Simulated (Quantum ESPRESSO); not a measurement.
# In3GaP4 (ordered alloy, x = 0.25, cubic ordering, run in its primitive cell, cell built by hand): band edges, effective masses and transport

Aim: where do the bands of In3GaP4 (ordered alloy, x = 0.25, cubic ordering, run in its primitive cell, cell built by hand) have their extrema, how heavy are electrons and holes, and what Seebeck coefficient follows?

Calculated with Quantum ESPRESSO 7.5; DFT PBEsol, scalar-relativistic, plane waves, GBRV ultrasoft pseudopotentials.

The structure was built from a prototype and need not be the compound's stable phase.

### 1. Starting point

It takes space group P-43m (No. 215, cubic). Conventional cell: a = 5.765 Å, b = 5.765 Å, c = 5.765 Å, α = 90.00°, β = 90.00°, γ = 90.00°. Nearest to Ga lie 4 P at 2.50 Å. In has 4 P at 2.50 Å nearest. Nearest to P lie 1 Ga at 2.50 Å and 3 In at 2.50 Å. Farther neighbours are not listed.

### 2. A first look on a coarse mesh

A cheap first run: it tells metal from semiconductor and sets the mesh and the occupations of what follows.

probe.in reads:

```
&control
   calculation = 'scf'
   prefix = 'x'
   outdir = './tmp'
   pseudo_dir = './pseudo'
   tprnfor = .true.
   tstress = .true.
   verbosity = 'high'
/
&system
   ibrav = 0
   nat = 8
   ntyp = 3
   ecutwfc = 45.0
   ecutrho = 270.0
   occupations = 'smearing'
   smearing = 'gaussian'
   degauss = 0.01
/
&electrons
   conv_thr = 1.0d-07
   mixing_beta = 0.7
   electron_maxstep = 100
/
ATOMIC_SPECIES
 Ga     69.7230  Ga.upf
 In    114.8180  In.upf
 P      30.9738  P.upf
CELL_PARAMETERS angstrom
     5.764500000    0.000000000    0.000000000
     0.000000000    5.764500000    0.000000000
     0.000000000    0.000000000    5.764500000
ATOMIC_POSITIONS crystal
 Ga     0.000000000   0.000000000   0.000000000
 In     0.000000000   0.500000000   0.500000000
 In     0.500000000   0.000000000   0.500000000
 In     0.500000000   0.500000000   0.000000000
 P      0.250000000   0.250000000   0.250000000
 P      0.250000000   0.750000000   0.750000000
 P      0.750000000   0.250000000   0.750000000
 P      0.750000000   0.750000000   0.250000000
K_POINTS automatic
 4 4 4 0 0 0
```

Launch:

```bash
$ OMP_NUM_THREADS=1 mpirun -n 4 pw.x -nk 4 -in probe.in > probe.out
```

The log of the run:

```text
Program PWSCF v.7.5

     This program is part of the open-source Quantum ESPRESSO suite
     for quantum simulation of materials; please cite
         "P. Giannozzi et al., J. Phys.:Condens. Matter 21 395502 (2009);
         "P. Giannozzi et al., J. Phys.:Condens. Matter 29 465901 (2017);
         "P. Giannozzi et al., J. Chem. Phys. 152 154105 (2020);
     in publications or presentations arising from this work. More details at

     Message from routine setup:
     using ibrav=0 with symmetry is DISCOURAGED, use correct ibrav instead

     G-vector sticks info
     --------------------
     sticks:   dense  smooth     PW     G-vecs:    dense   smooth      PW
     Sum        2561    1701    489                97137    52635    8217

     Using Slab Decomposition

     bravais-lattice index     =            0
     lattice parameter (alat)  =      10.8933  a.u.
     unit-cell volume          =    1292.6517 (a.u.)^3
     number of atoms/cell      =            8
     number of atomic types    =            3
     number of electrons       =        78.00
     number of Kohn-Sham states=           47
     kinetic-energy cutoff     =      45.0000  Ry
     charge density cutoff     =     270.0000  Ry
     scf convergence threshold =      1.0E-07
     mixing beta               =       0.7000
     number of iterations used =            8  plain     mixing
     Exchange-correlation= SLA  PW   PSX  PSC
                           (   1   4  10   8   0   0   0)

     celldm(1)=  10.893326  celldm(2)=   0.000000  celldm(3)=   0.000000
     celldm(4)=   0.000000  celldm(5)=   0.000000  celldm(6)=   0.000000

     crystal axes: (cart. coord. in units of alat)
               a(1) = (   1.000000   0.000000   0.000000 )
               a(2) = (   0.000000   1.000000   0.000000 )
               a(3) = (   0.000000   0.000000   1.000000 )

     reciprocal axes: (cart. coord. in units 2 pi/alat)
               b(1) = (  1.000000  0.000000  0.000000 )
               b(2) = (  0.000000  1.000000  0.000000 )
               b(3) = (  0.000000  0.000000  1.000000 )

     PseudoPot. # 1 for Ga read from file:
     ./pseudo/Ga.upf
     Pseudo is Ultrasoft + core correction, Zval = 19.0
     Using radial grid of  871 points,  6 beta functions with:
                l(1) =   0
                l(2) =   0
                l(3) =   1
                l(4) =   1
                l(5) =   2
                l(6) =   2
     Q(r) pseudized with  8 coefficients,  rinner =    1.250   1.250   1.250
                                                       1.250   1.250

     PseudoPot. # 2 for In read from file:
     ./pseudo/In.upf
     Pseudo is Ultrasoft + core correction, Zval = 13.0
     Using radial grid of  889 points,  6 beta functions with:
                l(1) =   0
                l(2) =   0
                l(3) =   1
                l(4) =   1
                l(5) =   2
                l(6) =   2
     Q(r) pseudized with  6 coefficients,  rinner =    1.400   1.400   1.400
                                                       1.400   1.400

     PseudoPot. # 3 for P  read from file:
     ./pseudo/P.upf
     Pseudo is Ultrasoft + core correction, Zval =  5.0
     Using radial grid of  903 points,  6 beta functions with:
                l(1) =   0
                l(2) =   0
                l(3) =   1
                l(4) =   1
                l(5) =   2
                l(6) =   2
     Q(r) pseudized with  8 coefficients,  rinner =    1.300   1.300   1.300
                                                       1.300   1.300

     atomic species   valence    mass     pseudopotential
     Ga               19.00    69.72300     Ga( 1.00)
     In               13.00   114.81800     In( 1.00)
     P                 5.00    30.97380     P ( 1.00)

     24 Sym. Ops. (no inversion) found

                                    s                        frac. trans.

      isym =  1     identity

 cryst.   s( 1) = (     1          0          0      )
                  (     0          1          0      )
                  (     0          0          1      )

 cart.    s( 1) = (  1.0000000  0.0000000  0.0000000 )
                  (  0.0000000  1.0000000  0.0000000 )
                  (  0.0000000  0.0000000  1.0000000 )

      isym =  2     180 deg rotation - cart. axis [0,0,1]

 cryst.   s( 2) = (    -1          0          0      )
                  (     0         -1          0      )
                  (     0          0          1      )

 cart.    s( 2) = ( -1.0000000  0.0000000  0.0000000 )
                  (  0.0000000 -1.0000000  0.0000000 )
                  (  0.0000000  0.0000000  1.0000000 )

      isym =  3     180 deg rotation - cart. axis [0,1,0]

 cryst.   s( 3) = (    -1          0          0      )
                  (     0          1          0      )
                  (     0          0         -1      )

 cart.    s( 3) = ( -1.0000000  0.0000000  0.0000000 )
                  (  0.0000000  1.0000000  0.0000000 )
                  (  0.0000000  0.0000000 -1.0000000 )

      isym =  4     180 deg rotation - cart. axis [1,0,0]

 cryst.   s( 4) = (     1          0          0      )
                  (     0         -1          0      )
                  (     0          0         -1      )

 cart.    s( 4) = (  1.0000000  0.0000000  0.0000000 )
                  (  0.0000000 -1.0000000  0.0000000 )
                  (  0.0000000  0.0000000 -1.0000000 )

      isym =  5     120 deg rotation - cart. axis [-1,-1,-1]

 cryst.   s( 5) = (     0          0          1      )
[...]
cart.    s( 5) = (  0.0000000  1.0000000  0.0000000 )
[...]
isym =  6     120 deg rotation - cart. axis [-1,1,1]

 cryst.   s( 6) = (     0          0         -1      )
[...]
cart.    s( 6) = (  0.0000000 -1.0000000  0.0000000 )
[...]
isym =  7     120 deg rotation - cart. axis [1,1,-1]

 cryst.   s( 7) = (     0          0         -1      )
[...]
cart.    s( 7) = (  0.0000000  1.0000000  0.0000000 )
[...]
isym =  8     120 deg rotation - cart. axis [1,-1,1]

 cryst.   s( 8) = (     0          0          1      )
[...]
cart.    s( 8) = (  0.0000000 -1.0000000  0.0000000 )
[...]
isym =  9     120 deg rotation - cart. axis [1,1,1]

 cryst.   s( 9) = (     0          1          0      )
[...]
cart.    s( 9) = (  0.0000000  0.0000000  1.0000000 )
[...]
isym = 10     120 deg rotation - cart. axis [-1,1,-1]

[...]
9.4658   9.7996   9.8801  10.1914  10.4405  11.1192  11.4284

     occupation numbers
[...]
0.0000   0.0000   0.0000   0.0000   0.0000   0.0000   0.0000

          k = 0.0000 0.2500-0.5000 (  6582 PWs)   bands (ev):

[...]
10.3623  10.4451  10.5135  10.5782  10.6524  11.8095  11.9823

     occupation numbers
[...]
0.0000   0.0000   0.0000   0.0000   0.0000   0.0000   0.0000

          k = 0.0000-0.5000-0.5000 (  6536 PWs)   bands (ev):

[...]
10.0320  10.1816  10.1816  11.9225  12.1028  12.1957  12.1959

     occupation numbers
[...]
0.0000   0.0000   0.0000   0.0000   0.0000   0.0000   0.0000

          k = 0.2500 0.2500 0.2500 (  6595 PWs)   bands (ev):

[...]
9.3844   9.5700   9.5700  11.1820  11.5747  11.5747  11.7365

     occupation numbers
[...]
0.0000   0.0000   0.0000   0.0000   0.0000   0.0000   0.0000

          k = 0.2500 0.2500-0.5000 (  6566 PWs)   bands (ev):

[...]
9.6425  10.1349  10.3644  11.0317  11.1900  11.2143  11.3392

     occupation numbers
[...]
0.0000   0.0000   0.0000   0.0000   0.0000   0.0000   0.0000

          k = 0.2500-0.5000-0.5000 (  6572 PWs)   bands (ev):

[...]
9.5271   9.5677   9.5677  11.4261  11.5440  11.5814  11.5814

     occupation numbers
[...]
0.0000   0.0000   0.0000   0.0000   0.0000   0.0000   0.0000

          k =-0.5000-0.5000-0.5000 (  6704 PWs)   bands (ev):

[...]
-7.0937  -6.9872  -6.9872  -6.9872  -6.9663  -6.9663  -6.9663  -2.9101
    -2.9101  -2.9101  -2.8057   0.8480   1.0966   1.0966   1.0966   5.9498
     5.9498   5.9498   6.0341   6.0341   6.1065   6.1065   6.1065   7.8615
     8.6626   8.6626   8.6626  11.5864  11.5864  11.5864  11.8002

     occupation numbers
     1.0000   1.0000   1.0000   1.0000   1.0000   1.0000   1.0000   1.0000
     1.0000   1.0000   1.0000   1.0000   1.0000   1.0000   1.0000   1.0000
     1.0000   1.0000   1.0000   1.0000   1.0000   1.0000   1.0000   1.0000
     1.0000   1.0000   1.0000   1.0000   1.0000   1.0000   1.0000   1.0000
     1.0000   1.0000   1.0000   1.0000   1.0000   1.0000   1.0000   0.0000
     0.0000   0.0000   0.0000   0.0000   0.0000   0.0000   0.0000

     the Fermi energy is     7.4260 ev

!    total energy              =    -876.59089290 Ry
     estimated scf accuracy    <       0.00000003 Ry
     smearing contrib. (-TS)   =      -0.00000035 Ry
     internal energy E=F+TS    =    -876.59089255 Ry

     The total energy is F=E-TS. E is the sum of the following terms:
     one-electron contribution =    -585.87964926 Ry
     hartree contribution      =     337.38982335 Ry
     xc contribution           =    -183.75955735 Ry
     ewald contribution        =    -444.34150929 Ry

     convergence has been achieved in  16 iterations

     Forces acting on atoms (cartesian axes, Ry/au):

     atom    1 type  1   force =     0.00000000    0.00000000    0.00000000
     atom    2 type  2   force =     0.00000000    0.00000000    0.00000000
     atom    3 type  2   force =     0.00000000    0.00000000    0.00000000
     atom    4 type  2   force =     0.00000000    0.00000000    0.00000000
     atom    5 type  3   force =    -0.02559006   -0.02559006   -0.02559006
     atom    6 type  3   force =    -0.02559006    0.02559006    0.02559006
     atom    7 type  3   force =     0.02559006   -0.02559006    0.02559006
     atom    8 type  3   force =     0.02559006    0.02559006   -0.02559006
     The non-local contrib.  to forces
     atom    1 type  1   force =     0.00000000    0.00000000    0.00000000
     atom    2 type  2   force =     0.00000000    0.00000000    0.00000000
     atom    3 type  2   force =     0.00000000    0.00000000    0.00000000
     atom    4 type  2   force =     0.00000000    0.00000000    0.00000000
     atom    5 type  3   force =    -0.02317287   -0.02317287   -0.02317287
     atom    6 type  3   force =    -0.02317287    0.02317287    0.02317287
     atom    7 type  3   force =     0.02317287   -0.02317287    0.02317287
     atom    8 type  3   force =     0.02317287    0.02317287   -0.02317287
     The ionic contribution  to forces
[...]
The local contribution  to forces
[...]
The core correction contribution to forces
[...]
The Hubbard contrib.    to forces
[...]
The SCF correction term to forces
     atom    1 type  1   force =     0.00000000    0.00000000    0.00000000
     atom    2 type  2   force =     0.00000000    0.00000000    0.00000000
     atom    3 type  2   force =     0.00000000    0.00000000    0.00000000
     atom    4 type  2   force =     0.00000000   -0.00000000    0.00000000
     atom    5 type  3   force =    -0.00007246   -0.00007246   -0.00007246
     atom    6 type  3   force =    -0.00007246    0.00007246    0.00007246
     atom    7 type  3   force =     0.00007246   -0.00007246    0.00007246
     atom    8 type  3   force =     0.00007246    0.00007246   -0.00007246

     Total force =     0.088647     Total SCF correction =     0.000251

     Computing stress (Cartesian axis) and pressure

          total   stress  (Ry/bohr**3)                   (kbar)     P=        1.85
   0.00001255   0.00000000   0.00000000            1.85        0.00        0.00
   0.00000000   0.00001255   0.00000000            0.00        1.85        0.00
   0.00000000   0.00000000   0.00001255            0.00        0.00        1.85

     kinetic stress (kbar)  11575.32      0.00      0.00
                                0.00  11575.32      0.00
                                0.00      0.00  11575.32

     local   stress (kbar)  -3997.77     -0.00     -0.00
                               -0.00  -3997.77     -0.00
                               -0.00     -0.00  -3997.77

     nonloc. stress (kbar)    991.58      0.00      0.00
                                0.00    991.58      0.00
                                0.00      0.00    991.58

     hartree stress (kbar)  12798.43      0.00      0.00
                                0.00  12798.43      0.00
                                0.00      0.00  12798.43

     exc-cor stress (kbar)   4555.04      0.00     -0.00
                                0.00   4555.04     -0.00
                               -0.00     -0.00   4555.04

     corecor stress (kbar)  -9065.25      0.00      0.00
                                0.00  -9065.25      0.00
                                0.00      0.00  -9065.25

     ewald   stress (kbar) -16855.50      0.00      0.00
                                0.00 -16855.50      0.00
                                0.00      0.00 -16855.50

     hubbard stress (kbar)      0.00      0.00      0.00
                                0.00      0.00      0.00
                                0.00      0.00      0.00

     DFT-D   stress (kbar)      0.00      0.00      0.00
[...]
XDM     stress (kbar)      0.00      0.00      0.00
[...]
dft-nl  stress (kbar)      0.00      0.00      0.00
                                0.00      0.00      0.00
                                0.00      0.00      0.00

     TS-vdW  stress (kbar)      0.00      0.00      0.00
                                0.00      0.00      0.00
                                0.00      0.00      0.00

     MDB     stress (kbar)      0.00      0.00      0.00
                                0.00      0.00      0.00
                                0.00      0.00      0.00

     3D-RISM stress (kbar)      0.00      0.00      0.00
                                0.00      0.00      0.00
                                0.00      0.00      0.00

     Writing all to output data dir ./tmp/x.save/ :
     XML data file, charge density, pseudopotentials, collected wavefunctions

   JOB DONE.
```

Run time: 45 s. Hardware: 4 MPI ranks of Arm Neoverse V2, shared host; peak memory 0.21 GiB; 3 min of CPU time.

This step gave:

- free energy: -11926.6267 eV
- energy per atom: -1490.8283 eV
- volume per atom: 23.94 Å³
- pressure: 0.1850 GPa
- gap on the ground-state mesh: 0.7080 eV

Force by atom:

| atom | x (eV/Å) | y (eV/Å) | z (eV/Å) | size |
| --- | --- | --- | --- | --- |
| Ga1 | 0.00 | 0.00 | 0.00 | 0.00 |
| In2 | 0.00 | 0.00 | 0.00 | 0.00 |
| In3 | 0.00 | 0.00 | 0.00 | 0.00 |
| In4 | 0.00 | 0.00 | 0.00 | 0.00 |
| P5 | -0.66 | -0.66 | -0.66 | 1.14 |
| P6 | -0.66 | 0.66 | 0.66 | 1.14 |
| P7 | 0.66 | -0.66 | 0.66 | 1.14 |
| P8 | 0.66 | 0.66 | -0.66 | 1.14 |

The cell starts near rest (0.2 GPa), and the mesh shows a gap of 0.71 eV.

(Part 1 of 7 ends here.)

[Launcher and loader lines and one remark on files are left out of these logs.]

[Logs are printed without paths, hosts, clocks, repeated set-up lines and the standing remarks that a program may print on its own settings, such as how far it seeks lower states.]

[Hosts, paths, dates, database ids (printed as entryN), source tags and the programs' standing remarks are cut or masked in the printed files.]
